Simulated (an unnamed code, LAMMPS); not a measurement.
# Liquid methanol at 298 K (96 atoms): a short ab initio trajectory, part 2 of 2

Aim: follow liquid methanol at 298 K (96 atoms) for a short time with forces from DFT, then look at structure and electrons in the last frame.

unnamed code; Kohn-Sham DFT, LDA, PAW (set soft_2), plane waves.

The cell: 16 C, 16 O and 64 H. The network of contacts between molecules at the start is that of the classical potential that made the cell. The functional has no dispersion term. The density was typed from a rule of thumb and may lie off the real one at this temperature. Only the Γ point is sampled, in a cell whose shortest periodic width is 10 Å.

So far, density (g/cm³): step 5 (structure statistics late in the run) 0.791.

**6. Single point at the last frame**

The last frame is solved again with fuller output, to read the electronic structure of a thermally displaced geometry.

input.yaml

```yaml
crystal:
  lattice:
    - [10.24796, 0.0, 0.0]
    - [0.0, 10.24796, 0.0]
    - [0.0, 0.0, 10.24796]
  atoms:
    - { symbol: C, position: [0.68237, 0.39634, 0.89953] }
    - { symbol: O, position: [0.59547, 0.47531, 0.9582] }
    - { symbol: H, position: [0.76745, 0.38527, 0.96038] }
    - { symbol: H, position: [0.71331, 0.43126, 0.79974] }
    - { symbol: H, position: [0.63415, 0.29841, 0.87979] }
    - { symbol: H, position: [0.61796, 0.50014, 0.05352] }
    - { symbol: C, position: [0.54381, 0.63465, 0.68884] }
    - { symbol: O, position: [0.53992, 0.69541, 0.81219] }
    - { symbol: H, position: [0.55623, 0.52952, 0.67828] }
    - { symbol: H, position: [0.62106, 0.67916, 0.6247] }
    - { symbol: H, position: [0.44541, 0.65133, 0.64358] }
    - { symbol: H, position: [0.54777, 0.62664, 0.87353] }
    - { symbol: C, position: [0.11653, 0.39014, 0.96698] }
    - { symbol: O, position: [0.10852, 0.42814, 0.09675] }
    - { symbol: H, position: [0.21391, 0.40582, 0.92827] }
    - { symbol: H, position: [0.04406, 0.42253, 0.89471] }
    - { symbol: H, position: [0.11827, 0.28183, 0.95818] }
    - { symbol: H, position: [0.02086, 0.47327, 0.11805] }
    - { symbol: C, position: [0.02607, 0.99464, 0.92697] }
    - { symbol: O, position: [0.08939, 0.90192, 0.84722] }
    - { symbol: H, position: [0.10948, 0.04882, 0.97659] }
    - { symbol: H, position: [0.9711, 0.94254, 0.00264] }
    - { symbol: H, position: [0.96024, 0.06757, 0.87431] }
    - { symbol: H, position: [0.16318, 0.95395, 0.80883] }
    - { symbol: C, position: [0.45002, 0.90756, 0.49302] }
    - { symbol: O, position: [0.512, 0.89572, 0.37032] }
    - { symbol: H, position: [0.42259, 0.80909, 0.51711] }
    - { symbol: H, position: [0.35771, 0.96413, 0.4861] }
    - { symbol: H, position: [0.50207, 0.95404, 0.57644] }
    - { symbol: H, position: [0.54868, 0.97963, 0.34484] }
    - { symbol: C, position: [0.30653, 0.22927, 0.22637] }
    - { symbol: O, position: [0.2656, 0.35192, 0.27176] }
    - { symbol: H, position: [0.36061, 0.19456, 0.3145] }
    - { symbol: H, position: [0.38671, 0.24749, 0.14748] }
    - { symbol: H, position: [0.23574, 0.15619, 0.19793] }
    - { symbol: H, position: [0.1981, 0.38791, 0.20828] }
    - { symbol: C, position: [0.87314, 0.79174, 0.61076] }
    - { symbol: O, position: [0.94223, 0.72831, 0.71986] }
    - { symbol: H, position: [0.77314, 0.81636, 0.64359] }
    - { symbol: H, position: [0.86069, 0.72856, 0.52296] }
    - { symbol: H, position: [0.92316, 0.88393, 0.58938] }
    - { symbol: H, position: [0.00276, 0.77743, 0.77893] }
    - { symbol: C, position: [0.58402, 0.20729, 0.46677] }
    - { symbol: O, position: [0.59449, 0.14365, 0.34256] }
    - { symbol: H, position: [0.55465, 0.30965, 0.45274] }
    - { symbol: H, position: [0.6784, 0.19964, 0.52291] }
    - { symbol: H, position: [0.51227, 0.15822, 0.53197] }
    - { symbol: H, position: [0.68682, 0.16309, 0.3169] }
    - { symbol: C, position: [0.93431, 0.16955, 0.23962] }
    - { symbol: O, position: [0.83408, 0.20679, 0.32604] }
    - { symbol: H, position: [0.0195, 0.24046, 0.23721] }
    - { symbol: H, position: [0.90785, 0.16169, 0.13424] }
    - { symbol: H, position: [0.9623, 0.07334, 0.27183] }
    - { symbol: H, position: [0.86451, 0.26433, 0.39526] }
    - { symbol: C, position: [0.17874, 0.53311, 0.61854] }
    - { symbol: O, position: [0.04956, 0.49054, 0.62947] }
    - { symbol: H, position: [0.23745, 0.44533, 0.59893] }
    - { symbol: H, position: [0.20619, 0.55992, 0.71645] }
    - { symbol: H, position: [0.19538, 0.61387, 0.55447] }
    - { symbol: H, position: [0.00252, 0.56706, 0.66678] }
    - { symbol: C, position: [0.94665, 0.56493, 0.33556] }
    - { symbol: O, position: [0.91033, 0.52067, 0.21161] }
    - { symbol: H, position: [0.95801, 0.66944, 0.33197] }
    - { symbol: H, position: [0.03699, 0.51421, 0.37198] }
    - { symbol: H, position: [0.8711, 0.53106, 0.41023] }
    - { symbol: H, position: [0.81351, 0.53058, 0.19728] }
    - { symbol: C, position: [0.64218, 0.68646, 0.15468] }
    - { symbol: O, position: [0.65774, 0.5504, 0.18518] }
    - { symbol: H, position: [0.67434, 0.71247, 0.0516] }
    - { symbol: H, position: [0.70112, 0.74755, 0.22126] }
    - { symbol: H, position: [0.54151, 0.7185, 0.16936] }
    - { symbol: H, position: [0.55858, 0.52234, 0.22445] }
    - { symbol: C, position: [0.66308, 0.02897, 0.82059] }
    - { symbol: O, position: [0.54884, 0.95667, 0.81166] }
    - { symbol: H, position: [0.67801, 0.08228, 0.91475] }
    - { symbol: H, position: [0.66124, 0.10307, 0.74332] }
    - { symbol: H, position: [0.75344, 0.96426, 0.79729] }
    - { symbol: H, position: [0.56732, 0.85705, 0.82822] }
    [... 12 atom lines left out ...]
    - { symbol: C, position: [0.31236, 0.18411, 0.74378] }
    - { symbol: O, position: [0.29981, 0.05339, 0.78545] }
    - { symbol: H, position: [0.21749, 0.23372, 0.75911] }
    - { symbol: H, position: [0.34294, 0.19767, 0.64478] }
    - { symbol: H, position: [0.37868, 0.24334, 0.80098] }
    - { symbol: H, position: [0.38894, 0.00755, 0.77279] }
kpoints:
  mp_grid: { grid: [1, 1, 1] }
hamiltonian:
  xc: lda
scf:
  occupations: { method: fermi_dirac, width: 0.05 }
output:
  forces: true
  stress: true
  populations: true
  dos:
    method: { smearing: { sigma: 0.08 } }
    de: 0.1
    projected: { site_lists: { C: [C], H: [H], O: [O] } }
  eigenvalues: true
  write_density: true
  write_potential: true
  volumetric_format: npy
```

Started as:

```
> dft run input.yaml --threads 4 --pin off --max-ram 8192MiB --backend cpu --events-out ev --progress --plain --runs-dir out
```

Elapsed: 8.8 s, on 4 threads of Arm Neoverse V2, shared host; peak memory 0.92 GiB; 33 s of CPU time.

The run gave:

* free energy: -13769.4731 eV
* free energy per atom: -143.4320 eV/atom
* SCF cycles: 10
* pressure: -0.6676 GPa
* r.m.s. force component: 0.7101 eV/Å
* longest force: 3.338 eV/Å
* Fermi energy: 0.09017 eV
* gap (highest filled to lowest empty level): 4.247 eV
* spilling of the projection: 0.0124

Length of the force by element:

```csv
element,coordination,atoms,mean length of the force (eV/Å),spread,least,most
C,all,16,1.75,0.609,0.934,3.34
H,all,64,0.804,0.448,0.0463,2.56
O,all,16,1.38,0.595,0.344,2.68
```

Löwdin charges by element (they lack the spilled electrons, 0.029 e an atom on average):

```csv
element,coordination,atoms,mean charge (e),spread,least,most
C,all,16,-0.252,0.0156,-0.289,-0.227
H,all,64,0.232,0.0872,0.145,0.400
O,all,16,-0.503,0.0239,-0.550,-0.463
```

States in the cell by windows of 1 eV, zero at the Fermi level; the larger projections on atomic orbitals stand beside the total:

```csv
from (eV),to (eV),total,O p,C p,H s,C s
-18,-14,0.0,0.0,0.0,0.0,0.0
-14,-13,19.9,3.7,0.6,6.6,7.6
-13,-12,12.1,2.1,0.4,4.0,4.6
-12,-11,0.0,0.0,0.0,0.0,0.0
-11,-10,4.0,2.0,0.7,1.0,0.1
-10,-9,20.1,9.2,5.3,4.6,0.4
-9,-8,8.2,3.5,2.5,1.8,0.2
-8,-7,37.6,11.3,17.1,8.1,0.1
-7,-6,26.1,8.5,11.6,5.2,0.1
-6,-5,9.9,2.4,3.7,3.3,0.0
-5,-4,15.1,7.0,3.4,3.8,0.0
-4,-3,19.9,13.7,2.2,3.4,0.0
-3,-2,19.1,14.2,1.6,3.0,0.0
-2,2,0.0,0.0,0.0,0.0,0.0
2,3,6.8,0.2,1.0,2.4,0.8
3,4,18.4,0.6,2.7,5.6,1.8
4,5,21.4,0.6,3.5,6.2,1.2
```

The curve was stored every 0.10 eV, coarse against its broadening of 0.08 eV, so these counts are rough.

Between -23 and -18 eV lie 32 more states.

The levels nearest the highest filled one (over half full), pooled over k-points and spins:

```csv
level less the highest filled one (eV),occupation
-0.746,2
-0.665,2
-0.589,2
-0.398,2
-0.216,2
0,2
4.25,0
4.90,0
4.97,0
5.14,0
5.24,0
5.31,0
```

Valence density in the bc plane at fractional x = 0.548, with atoms of C and O and H within 0.2 Å of it. It is the smooth field of the valence electrons, not physical close to the nuclei.

Ten steps, logarithmic in the rise over the least value, from '0' (0.0 e/Å³) to '9' (6.4 e/Å³), each cell a mean:
```
00000000001368863110000000000
11000000111357753233211001122
42100000111234433466643223455
74210000111111112478985346799
74210000000000012469996346899
63110000000000123467864224688
31100000000001356666542111344
10000000000001467777531000111
10000000000001345566531000122
21112221000000122334321011233
21135543210000011111110012343
11246765432100111110000112333
11135676663101122221100123432
21245666653101122333211246653
43466654331101122344211368876
53578742110012222232111358877
32467642000013332111101135554
11234321000013443211111112221
00011100000012464323442100000
00000000000001343234664100000
00000000000001222224553100000
00000000000001111113332100000
00000000000123321011111000000
00000000001245542100000000000
```
Columns run along b (10.2 Å), rows up along c (10.2 Å). Atoms in or near the plane, at fractional coordinates: C at (0.63, 0.69), O at (0.70, 0.81), H at (0.53, 0.68), H at (0.63, 0.87), H at (0.98, 0.34), H at (0.31, 0.45), H at (0.72, 0.17), H at (0.52, 0.22), O at (0.96, 0.81), H at (0.86, 0.83).

Electrostatic potential energy in the bc plane at fractional x = 0.548, with atoms of C and O and H within 0.2 Å of it. With pseudopotentials it is smooth inside the atoms' cores, unlike the true potential.

Values in eV, 13 rows by 16 columns, each cell a mean:
```
  4   4   4   4   4   4   2 -21  -9   2   1   3   4   3   4   4
 -2   3   3   3   3   3   3   2   3 -11 -30 -17   0  -6  -8 -16
-14   2   3   3   3   3   4   3   3  -1 -28 -39  -6 -12 -24 -39
  3   3   3   3   3   3   3   1 -12 -21 -35 -12   2   3   3  -1
  3   3   3   3   3   3   3   1 -16 -18 -27  -5   3   4   3   2
  2   2  -5  -2   2   3   3   3   2   2   2   3   4   4   1  -3
  3   2 -14 -33 -14 -10   2   3   3   3   3   3   4   3   1   1
  1   1 -10 -19 -10  -9   2   3   2   1  -4   2   4  -2 -20  -6
-10  -5 -25  -3   4   4   4   3   2   1   0   3   5  -2 -24 -28
  3   4   3   5   5   4   4   0 -17  -1   2   2   4   5   4   2
  4   5   5   5   4   4   4   0 -13  -1  -1 -24  -3   4   4   4
  4   4   4   4   4   4   4   2   1   2   1  -2   2   4   4   4
  4   4   4   4   4   4   4  -2  -1   3   3   3   4   4   4   4
```
Columns run along b (10.2 Å; values clipped at the 3rd and 97th percentile), rows up along c (10.2 Å). Atoms in or near the plane, at fractional coordinates: C at (0.63, 0.69), O at (0.70, 0.81), H at (0.53, 0.68), H at (0.63, 0.87), H at (0.98, 0.34), H at (0.31, 0.45), H at (0.72, 0.17), H at (0.52, 0.22), O at (0.96, 0.81), H at (0.86, 0.83).

Mean Löwdin charges: C -0.25, H +0.23, O -0.50 e (they miss 1.2 % of the electrons, so they add up to more than the cell's charge). The largest share in the top eV of filled states is O p (75 % of the projected weight), and in the lowest eV of empty states H s (51 % of the projected weight).

A closer look about C13, picked at random: 8 atoms, nearest first, numbered in the order of the input, with positions taken from that point.

```csv
atom,x,y,z,distance (Å),bonds,Löwdin charge (e),Fx,Fy,Fz (eV/Å)
C13,0.00,0.00,0.00,0.00,4,-0.27,0.74,-1.69,-0.27
H15,1.00,0.16,-0.40,1.09,1,0.20,0.59,0.89,-0.26
H16,-0.74,0.33,-0.74,1.10,1,0.19,-0.25,0.57,0.37
H17,0.02,-1.11,-0.09,1.11,1,0.16,-0.56,-0.21,0.23
O14,-0.08,0.39,1.33,1.39,2,-0.49,-1.12,0.81,-0.21
H18,-0.98,0.85,1.55,2.02,1,0.38,0.50,-0.40,0.45
H36,0.84,-0.02,2.47,2.61,1,0.37,0.06,0.18,-0.29
H93,1.03,-1.60,-2.13,2.86,1,0.19,-0.05,-0.22,-0.28
```

The column of bonds counts only the pairs H-C within 1.34 Å, H-O within 1.21 Å, C-O within 1.73 Å; other neighbours, such as metal atoms beside each other in a compound, aren't counted, and periodic images can show an atom twice.

**7. Results**

| Item | Value |
| --- | --- |
| mean temperature, second half | 293.9 K |
| temperature swing, second half | 21.65 K |
| free energy per atom | -143.4320 eV/atom |
| pressure | -0.6676 GPa |
| r.m.s. force component | 0.7101 eV/Å |
| gap (highest filled to lowest empty level) | 4.247 eV |
| wall time of the 3 DFT runs | 34 min |

What this shows: Over the second half of 467 fs the temperature averages 294 K with swings of 22 K r.m.s. The run spans 0.47 ps, too short for its means to be equilibrium values. With the cutoffs above, all C atoms have 4, all H atoms have 1 and all O atoms have 2 bonded neighbours. Between filled and empty levels lie 4.25 eV (at Γ alone); a local or semilocal functional tends to put such gaps too low. In a disordered cell it changes from sample to sample and from frame to frame.

**Limits.** The network of contacts between molecules at the start is that of the classical potential that made the cell; DFT moved the atoms only locally, and no bond changed. The pressure of a single frame lacks the kinetic term, about 0.36 GPa here.

[Logs are printed without paths, hosts, clocks, repeated set-up lines and the standing remarks that a program may print on its own settings, such as how far it seeks lower states.]

[Hosts, paths, dates, database ids (printed as entryN), source tags and the programs' standing remarks are cut or masked in the printed files.]
